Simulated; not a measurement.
**Mg2Ir (built on the sites of a database entry of Sr2Rh): phonon inputs changed**

Aim: a phonon run on Mg2Ir (built on the sites of a database entry of Sr2Rh) at the usual settings, then tests of other inputs against it.

Main program and level: unnamed code; DFT PBEsol, scalar-relativistic, plane waves, PAW.

The structure was built from a prototype and need not be the compound's stable phase.

**1. Starting point**

The structure is cubic, space group Fm-3m (No. 225). The conventional cell has a = 6.155 Å, b = 6.155 Å, c = 6.155 Å, α = 90.00°, β = 90.00°, γ = 90.00°. Mg has 4 Ir at 2.66 Å nearest. Ir has 8 Mg at 2.66 Å nearest. Farther neighbours are not listed.

**2. Modes at Γ**

The cell comes from relaxations at this level that are not shown. The zone centre comes first: it holds the modes that light can see, as far as symmetry allows. No field response is asked, since the mesh shows no gap.

input.yaml

```yaml
crystal:
  lattice:
    - [0.0, 3.0772568441, 3.0772568441]
    - [3.0772568441, 0.0, 3.0772568441]
    - [3.0772568441, 3.0772568441, 0.0]
  atoms:
    - { symbol: Mg, position: [0.75, 0.75, 0.75] }
    - { symbol: Mg, position: [0.25, 0.25, 0.25] }
    - { symbol: Ir, position: [0.0, 0.0, 0.0] }
kpoints:
  mp_grid: { grid: [10, 10, 10] }
hamiltonian:
  xc: pbesol
scf:
  occupations: { method: methfessel_paxton, width: 0.15 }
output:
  eigenvalues: true
phonons:
  method: dfpt
```

Run with:

```console
$ dft run input.yaml --threads 8 --pin off --max-ram 14336MiB --backend cpu --events-out ev --progress --plain --runs-dir out
```

Numbers of over 12 decimals in the logs are rounded to 6 here.

Log:

```text
zone centre: on kpoints.mp_grid the ground state, and the responses unless they are solved on pairs of k-points, stand on 102 of the mesh's 1000 k-points, reduced under 8 symmetry operations, with k and −k counted as one. Each operation leaves every solved displacement unchanged or reverses it
Engine: dft, aarch64-unknown-linux-gnu
Pseudopotentials: kind: paw
Pseudopotential: Mg, paw, valence charge 10, recommended cutoff 420 eV (normal), Mg.paw
Pseudopotential: Ir, paw, valence charge 17, recommended cutoff 420 eV (normal), Ir.paw
Functional definition: PBEsol
  exchange = pbesol_x
  correlation = pbesol_c
Crystal: 3 atoms, lattice volume = 58.280 Å³
Basis set: ecut = 420 eV, 1139 PW (Γ), exchange–correlation on 60×60×60 points (8 copies of the dense FFT grid, shifted against one another)
Bands: 23, of which v1, the nominal top of the filled ones, is band 19 counted from 1 (18 counted from 0)
Symmetry: 48 space group operations
k-points: 102 of 1000 (irreducible under 8 space group operations, time reversal used)
Non-local potential: Mg, projectors of the file, l = 0: 3, l = 1: 2, l = 2: 1
Non-local potential: Ir, projectors of the file, l = 0: 3, l = 1: 2, l = 2: 2, l = 3: 1
PAW form: soft (Blöchl's): semilocal exchange-correlation on the pseudo side does not see the compensation charge
PAW frozen core: Mg, regenerated for the run's functional, and the local potential with it (the file was generated under x = pbe(κ = 0.804, μ = 0.219515), c = pbe(β = 0.066725))
PAW frozen core: Ir, regenerated for the run's functional, and the local potential with it (the file was generated under x = pbe(κ = 0.804, μ = 0.219515), c = pbe(β = 0.066725))
PAW one-centre angular grid: Mg, 110 points (default); XC on 64 Gauss nodes
PAW one-centre angular grid: Ir, 590 points (default); XC on 64 Gauss nodes
Initial density: superposition of atomic densities (neutral atoms: chi_scale 0, normalization atom), corrected by the library's trained network
Initial wavefunctions: pseudopotential atomic-orbital guess
Functional: x = pbesol(κ = 0.804, μ = 0.123457), c = pbesol(β = 0.046)
SCF iter   1: F=—  HF=-15623.107080 eV  |F-HF|=—  |Δ(HF+E_count)|=         —  Δρ=3.56e-3  dr2=5.37e-3  ethr=1.77e-3  ⟨swp⟩=5.0  Hψ=9271  notcnv=0
preconditioner: auto → LDOS  [metal: Δε(μ)=0.091 eV  Ē_g=6.434 eV  σ=0.150 eV  W_gap=0.47  n_scr=14 (ndim 8)  ℏωp=17.5 eV  f_vac=0.014  D(μ)=1.52/eV (n_scr^D=14)  β→1.0]
SCF iter   2: F=—  HF=-15623.107351 eV  |F-HF|=—  |Δ(HF+E_count)|=   2.71e-4  S|Δr|=    0.00e0  Δρ=1.37e-3  dr2=8.62e-4  ethr=1.45e-5  ⟨swp⟩=2.0  Hψ=4948  notcnv=0
SCF iter   3: F=—  HF=-15623.106995 eV  |F-HF|=—  |Δ(HF+E_count)|=   3.56e-4  S|Δr|=    0.00e0  Δρ=2.82e-4  dr2=5.38e-5  ethr=2.33e-6  ⟨swp⟩=2.0  Hψ=4102  notcnv=0
SCF iter   4: F=—  HF=-15623.106983 eV  |F-HF|=—  |Δ(HF+E_count)|=   1.22e-5  S|Δr|=    0.00e0  Δρ=5.18e-5  dr2=1.08e-6  ethr=1.45e-7  ⟨swp⟩=2.1  Hψ=2966  notcnv=0
SCF iter   5: F=—  HF=-15623.106985 eV  |F-HF|=—  |Δ(HF+E_count)|=   2.18e-6  S|Δr|=    0.00e0  Δρ=1.33e-5  dr2=1.52e-7  ethr=2.91e-9  ⟨swp⟩=2.0  Hψ=4097  notcnv=0
SCF iter   6: F=—  HF=-15623.106985 eV  |F-HF|=—  |Δ(HF+E_count)|=   1.30e-8  S|Δr|=    0.00e0  Δρ=4.46e-6  dr2=1.49e-8  ethr=4.10e-10  ⟨swp⟩=1.2  Hψ=2381  notcnv=0
SCF iter   7: F=—  HF=-15623.106985 eV  |F-HF|=—  |Δ(HF+E_count)|=  8.15e-10  S|Δr|=    0.00e0  Δρ=5.63e-7  dr2=2.20e-10  ethr=4.03e-11  ⟨swp⟩=2.1  Hψ=2973  notcnv=0
SCF iter   8: F=-15623.106985 eV  HF=-15623.106985 eV  |F-HF|=3.64e-12  |Δ(HF+E_count)|=  1.46e-11  S|Δr|=    0.00e0  Δρ=6.52e-8  dr2=3.33e-12  ethr=1.00e-12  ⟨swp⟩=5.3  Hψ=11094  notcnv=0
SCF 1 converged in 8 iterations: F = -15623.106985 eV  dr2 = 3.33e-12
  greatest PAW one-centre occupation: 1.000 electrons in one spin orbital (limit 2), on the Mg atom at site 1 (counted from 0), in its partial waves of l = 0
DFPT response loops at Γ: preconditioner auto → Kerker (q_TF=auto, 2.529 Å⁻¹) (partly filled bands, converged f_vac=0.014); β = 1.00, the filter's whole step (`scf.mixing.beta` (0.50) is not read by the response loops under this deck's `scf.mixing.preconditioner`; to damp them name `kerker` or `kerker_dos`, under which they read `scf.mixing.beta`, and type it under 1.00, their step now; both keys bind the ground state too); Broyden in place of MSR1
SCF converged after 8 iterations
Stability not checked: this state was not tested for a lower state beside it, because cold or Methfessel-Paxton smearing, or corrected tetrahedra, fill the levels in a way that the test cannot read (fill_not_monotonic; see scf.lower_state_search)
Free energy (F): -15623.106985 eV
Harris-Foulkes:  -15623.106985 eV  (|F-HF|=3.64e-12)
Internal energy: -15623.105092 eV  (E = F + TS)
E sigma→0 (E₀):  -15623.106512 eV
Entropy (-TS):   -0.001892 eV (-0.631 meV/atom)
Fermi energy:    9.138097 eV
--- Per-component energies (eV) ---
  E_band       = -939.827658
  E_kinetic    = 778.260076
  E_local      = -5037.633850  (includes V_loc(G=0)·N_el)
  E_nonlocal   = 271.665323
  E_hartree    = 1854.893769
  E_xc         = -323.456070
  E_vxc        = -373.589408  (∫ρ·V_xc dr)
  E_paw        = -9651.530448  (= ΣΔE_a)
  E_vpaw       = -288.317405  (= ΣTr[D̂ρ^β])
  E_aug_tail   = 0.000062  (compensation charges beyond the density's cutoff)
  E_ewald      = -3515.686963
  E_core_change = 0.383009  (= ΣΔE_core)
  E_smearing   = -0.001892  (= −TS)
  E_closure    = 0.000000  (closes the sum)
  Σ components = -15623.106985   (vs F -15623.106985, Δ=0.00e0)
--- Band table (eV; the first three rows and the last of 102) ---
  k-point 0: bands = [... 15 lower, 7.1801, 8.0760, 8.0760, 14.5995, 14.5995, 14.5995, 17.2854, 17.6038]
  k-point 1: bands = [... 15 lower, 7.2172, 8.0626, 8.0626, 13.4585, 14.4701, 14.4701, 16.9431, 17.7578]
  k-point 2: bands = [... 15 lower, 7.2997, 8.0559, 8.0559, 11.6372, 14.0932, 14.0932, 16.5517, 17.4286]
  k-point 101: bands = [... 15 lower, 7.0474, 8.2045, 8.4302, 9.0596, 9.7279, 10.8826, 16.1417, 16.9308]
--- Phonons (Γ-DFPT): 2 representative perturbations + reference, on 102 of 1000 k-points (Σ response iterations 6) ---
  k mesh reduced under 8 symmetry operations, with k and −k counted as one. Each operation leaves every solved displacement unchanged or reverses it
  ASR residual: 5.095e-5 → 0.000e0 eV/Å²; symmetrization residual: 5.215e-6 eV/Å²
  ASR residual per site (eV/Å²): 2.50e-5 2.50e-5 5.09e-5
  Γ frequencies (cm⁻¹): 0.00 0.00 0.00 221.35 221.35 221.35 294.50 294.50 294.50
  non-analytic LO–TO correction: not included (Born effective charges unavailable; polar crystals: no LO–TO splitting at Γ)
```

The job ended after 4.8 s (8 threads of Arm Neoverse V2, shared host; peak memory 0.66 GiB).

In the SCF lines HF is the Harris–Foulkes energy and dr2 the Hartree energy of the density residual, in eV; the loop may stop once dr2 is under the threshold and the program's other checks hold. Hψ counts applications of the Hamiltonian.

This step gave:

```
volume per atom                                         : 19.43 Å³
gap on the k-mesh                                       : 0 eV
sum-rule residual before enforcement                    : 5.09e-5 eV/Å²
point group                                             : m-3m
highest optical mode at the zone centre (no LO-TO term) : 294.5 cm⁻¹
lowest optical zone-centre mode                         : 221.3 cm⁻¹
```

Patterns of degenerate modes are one choice out of their space. Modes at Γ, with each element's share of the kinetic energy:

```csv
mode,frequency (cm⁻¹),symmetry,Mg %,Ir %
1,0.0,acoustic,20,80
2,0.0,acoustic,20,80
3,0.0,acoustic,20,80
4,221.3,T1u,80,20
5,221.3,T1u,80,20
6,221.3,T1u,80,20
7,294.5,T2g,100,0
8,294.5,T2g,100,0
9,294.5,T2g,100,0
```

Displacements in mode 5 (221.3 cm⁻¹), the largest set to 1:
```
Mg1  0.00  0.12  1.00
Mg2  0.00  0.12  1.00
Ir3  0.00 -0.03 -0.25
```

Displacements in mode 9 (294.5 cm⁻¹), the largest set to 1:
```
Mg1  0.00 -0.05 -1.00
Mg2  0.00  0.05  1.00
Ir3  0.00  0.00  0.00
```

Before it was imposed, the acoustic sum rule was missed by 5.1e-5 eV/Å². Small misses are needed for a sound result but don't prove that mesh and cutoff are converged. The lowest optical mode is real, 221 cm⁻¹.

**3. Response at finite wavevector**

Stability and thermal properties need the whole zone. Linear response on a 2×2×2 q mesh gives force constants as far as a supercell of that size would.

input.yaml, as its differences from that of step 2:

```diff
@@ -19 +19,8 @@
   method: dfpt
+  qmesh: [2, 2, 2]
+  temperatures: { t_max: 1000, t_step: 50 }
+  qpath:
+    path:
+      - [[0.0, 0.0, 0.0], [0.5, 0.0, 0.5], [0.625, 0.25, 0.625]]
+      - [[0.375, 0.375, 0.75], [0.0, 0.0, 0.0], [0.5, 0.5, 0.5], [0.5, 0.25, 0.75], [0.5, 0.0, 0.5]]
+    npoints: 10
```

Log:

```text
[...]
Crystal: 3 atoms, lattice volume = 58.280 Å³
Basis set: ecut = 420 eV, 1139 PW (Γ), exchange–correlation on 60×60×60 points (8 copies of the dense FFT grid, shifted against one another)
Bands: 23, of which v1, the nominal top of the filled ones, is band 19 counted from 1 (18 counted from 0)
Symmetry: 48 space group operations
k-points: 47 of 1000
[...]
SCF iter   1: F=—  HF=-15623.107071 eV  |F-HF|=—  |Δ(HF+E_count)|=         —  Δρ=3.56e-3  dr2=5.37e-3  ethr=1.77e-3  ⟨swp⟩=5.0  Hψ=4244  notcnv=0
[...]
SCF iter   8: F=-15623.106985 eV  HF=-15623.106985 eV  |F-HF|=1.64e-11  |Δ(HF+E_count)|=  5.46e-12  S|Δr|=    0.00e0  Δρ=6.38e-8  dr2=3.19e-12  ethr=1.00e-12  ⟨swp⟩=5.7  Hψ=5110  notcnv=0
SCF 1 converged in 8 iterations: F = -15623.106985 eV  dr2 = 3.19e-12
[...]
phonons: the bands overlap, so this run is a metal and interpolates without the dipole-dipole term. If the crystal is really an insulator or semiconductor, its LO-TO splitting is missing
NSCF: frozen V_eff on 47 k-points
WARN: eigensolver did not converge (k=18): 1 band(s) unlocked after 20 sweeps at ethr=1.26e-12 eV (storage-precision floor; scheduled 1.00e-12 eV) (lowest unlocked band 22, counted from 0; max residual 1.47e-5 eV among the unlocked bands, 1.47e-5 eV over every band; other slots of this pass that fall short are told together in one closing line; warning suppressed until the next SCF loop or pass starts)
[...]
DFPT response loops at q = (0, 0, 0) (fractional): preconditioner auto → Kerker (q_TF=auto, 2.529 Å⁻¹) (partly filled bands, converged f_vac=0.014); β = 1.00, the filter's whole step (`scf.mixing.beta` (0.50) is not read by the response loops under this deck's `scf.mixing.preconditioner`; to damp them name `kerker` or `kerker_dos`, under which they read `scf.mixing.beta`, and type it under 1.00, their step now; both keys bind the ground state too); Broyden in place of MSR1
[...]
SCF converged after 8 iterations
[...]
Free energy (F): -15623.106985 eV
[...]
Internal energy: -15623.105092 eV  (E = F + TS)
E sigma→0 (E₀):  -15623.106512 eV
Entropy (-TS):   -0.001892 eV (-0.631 meV/atom)
Fermi energy:    9.138097 eV
[...]
--- Band table (eV; the first three rows and the last of 47) ---
  k-point 0: bands = [... 15 lower, 7.1801, 8.0760, 8.0760, 14.5995, 14.5995, 14.5995, 17.2854, 17.6038]
  k-point 1: bands = [... 15 lower, 7.2172, 8.0626, 8.0626, 13.4585, 14.4701, 14.4701, 16.9431, 17.7578]
  k-point 2: bands = [... 15 lower, 7.2997, 8.0559, 8.0559, 11.6372, 14.0932, 14.0932, 16.5517, 17.4286]
  k-point 46: bands = [... 15 lower, 7.0474, 8.2045, 8.4302, 9.0596, 9.7279, 10.8826, 16.1417, 16.9308]
--- Phonons (Γ-DFPT): 2 representative perturbations + reference (Σ response iterations 6) ---
  ASR residual: 4.973e-5 → 0.000e0 eV/Å²; symmetrization residual: 5.390e-6 eV/Å²
  ASR residual per site (eV/Å²): 2.42e-5 2.42e-5 4.97e-5
  Γ frequencies (cm⁻¹): 0.00 0.00 0.00 221.35 221.35 221.35 294.50 294.50 294.50
--- Phonons (arbitrary-q DFPT): 3 irreducible q on the 2×2×2 mesh ---
  q = [0.0000, 0.0000, 0.0000] (star 1, of the zone-centre solve; hermiticity 1.54e-6, symmetrization 6.52e-13): -0.00 -0.00 0.00 221.35 221.35 221.35 294.50 294.50 294.50
  q = [0.0000, 0.0000, -0.5000] (star 4, 2 solved perturbations on 282 of 1000 k-point pairs; hermiticity 6.18e-7, symmetrization 5.04e-13): 55.79 55.79 97.55 237.89 242.77 242.77 254.13 256.46 256.46
  q = [0.0000, -0.5000, -0.5000] (star 3, 4 solved perturbations in 546 linear systems a pass and spin channel, the states on 171 of 1000 k-point pairs; hermiticity 9.95e-7, symmetrization 3.28e-13): 71.33 71.33 110.83 185.45 194.57 194.57 271.78 271.78 308.79
  sum rule: each row above includes the acoustic sum rule's correction from the zone centre's row sums; it moved no ω² by more than (0.52 cm⁻¹)²
  mesh force constants: q→R imaginary residual 3.04e-17; ASR residual 4.973e-5 → 0.000e0 eV/Å²; symmetrization residual 1.066e-14 eV/Å²
  interpolated dispersion: 62 rows × 9 modes
  density of states and harmonic sums: on the 18×18×18 q-mesh, interpolated from the force constants of a 2×2×2 supercell (no non-analytic term)
  largest difference from the sums on the solved wave vectors: F 8.19e-2 eV, S 1.14e-4 and C_V 3.23e-5 eV/K
  zero-point energy: 0.104949 eV/cell   skipped modes (ω ≤ 0): 3   left out of the sums: 5.72e-5 of the cell's modes: C_V's classical limit lies that fraction below 3 k_B per atom; for a crystal, a wire or a layer, F and S can be off by more, and a phonons.interpolated_qmesh denser along its periods is the remedy for the sampling
```

Elapsed: 21 s, on 8 threads; peak memory 1.1 GiB; 2.6 min of CPU time.

This step gave:

```
sum-rule residual before enforcement                       : 4.97e-5 eV/Å²
lowest frequency on the path                               : 0 cm⁻¹
highest frequency on the path or at a solved wavevector    : 308.8 cm⁻¹
mean frequency                                             : 188.1 cm⁻¹
Debye temperature (second moment)                          : 384 K
logarithmic mean frequency                                 : 161.3 cm⁻¹
lowest mode on the q mesh (acoustic modes at Γ apart)      : 55.79 cm⁻¹
zero-point energy per atom                                 : 34.98 meV
heat capacity at 300 K                                     : 23.04 J/(mol atoms K)
vibrational entropy at 300 K                               : 32.34 J/(mol atoms K)
edges of the widest gap between branches, on path and mesh : 110.8, 185.4 cm⁻¹
```

Frequencies (cm⁻¹) solved at each irreducible wavevector; negative means imaginary. Frequencies by wavevector, by row:

```csv
q in reciprocal lattice units,star,mode 1,mode 2,mode 3,mode 4,mode 5,mode 6,mode 7,mode 8,mode 9
0 0 0,1,0,0,0,221.3,221.3,221.3,294.5,294.5,294.5
0 0 -0.5,4,55.8,55.8,97.5,237.9,242.8,242.8,254.1,256.5,256.5
0 -0.5 -0.5,3,71.3,71.3,110.8,185.4,194.6,194.6,271.8,271.8,308.8
```

Symmetry leaves 3 wavevectors to solve. The lowest mode among them, the acoustic zeros apart, lies at q = (0, 0, -0.5) and is real, 55.8 cm⁻¹.

(Continued in part 2 of 2.)

[Logs are printed without paths, hosts, clocks, repeated set-up lines and the standing remarks that a program may print on its own settings, such as how far it seeks lower states.]

[Hosts, paths, dates, database ids (printed as entryN), source tags and the programs' standing remarks are cut or masked in the printed files.]
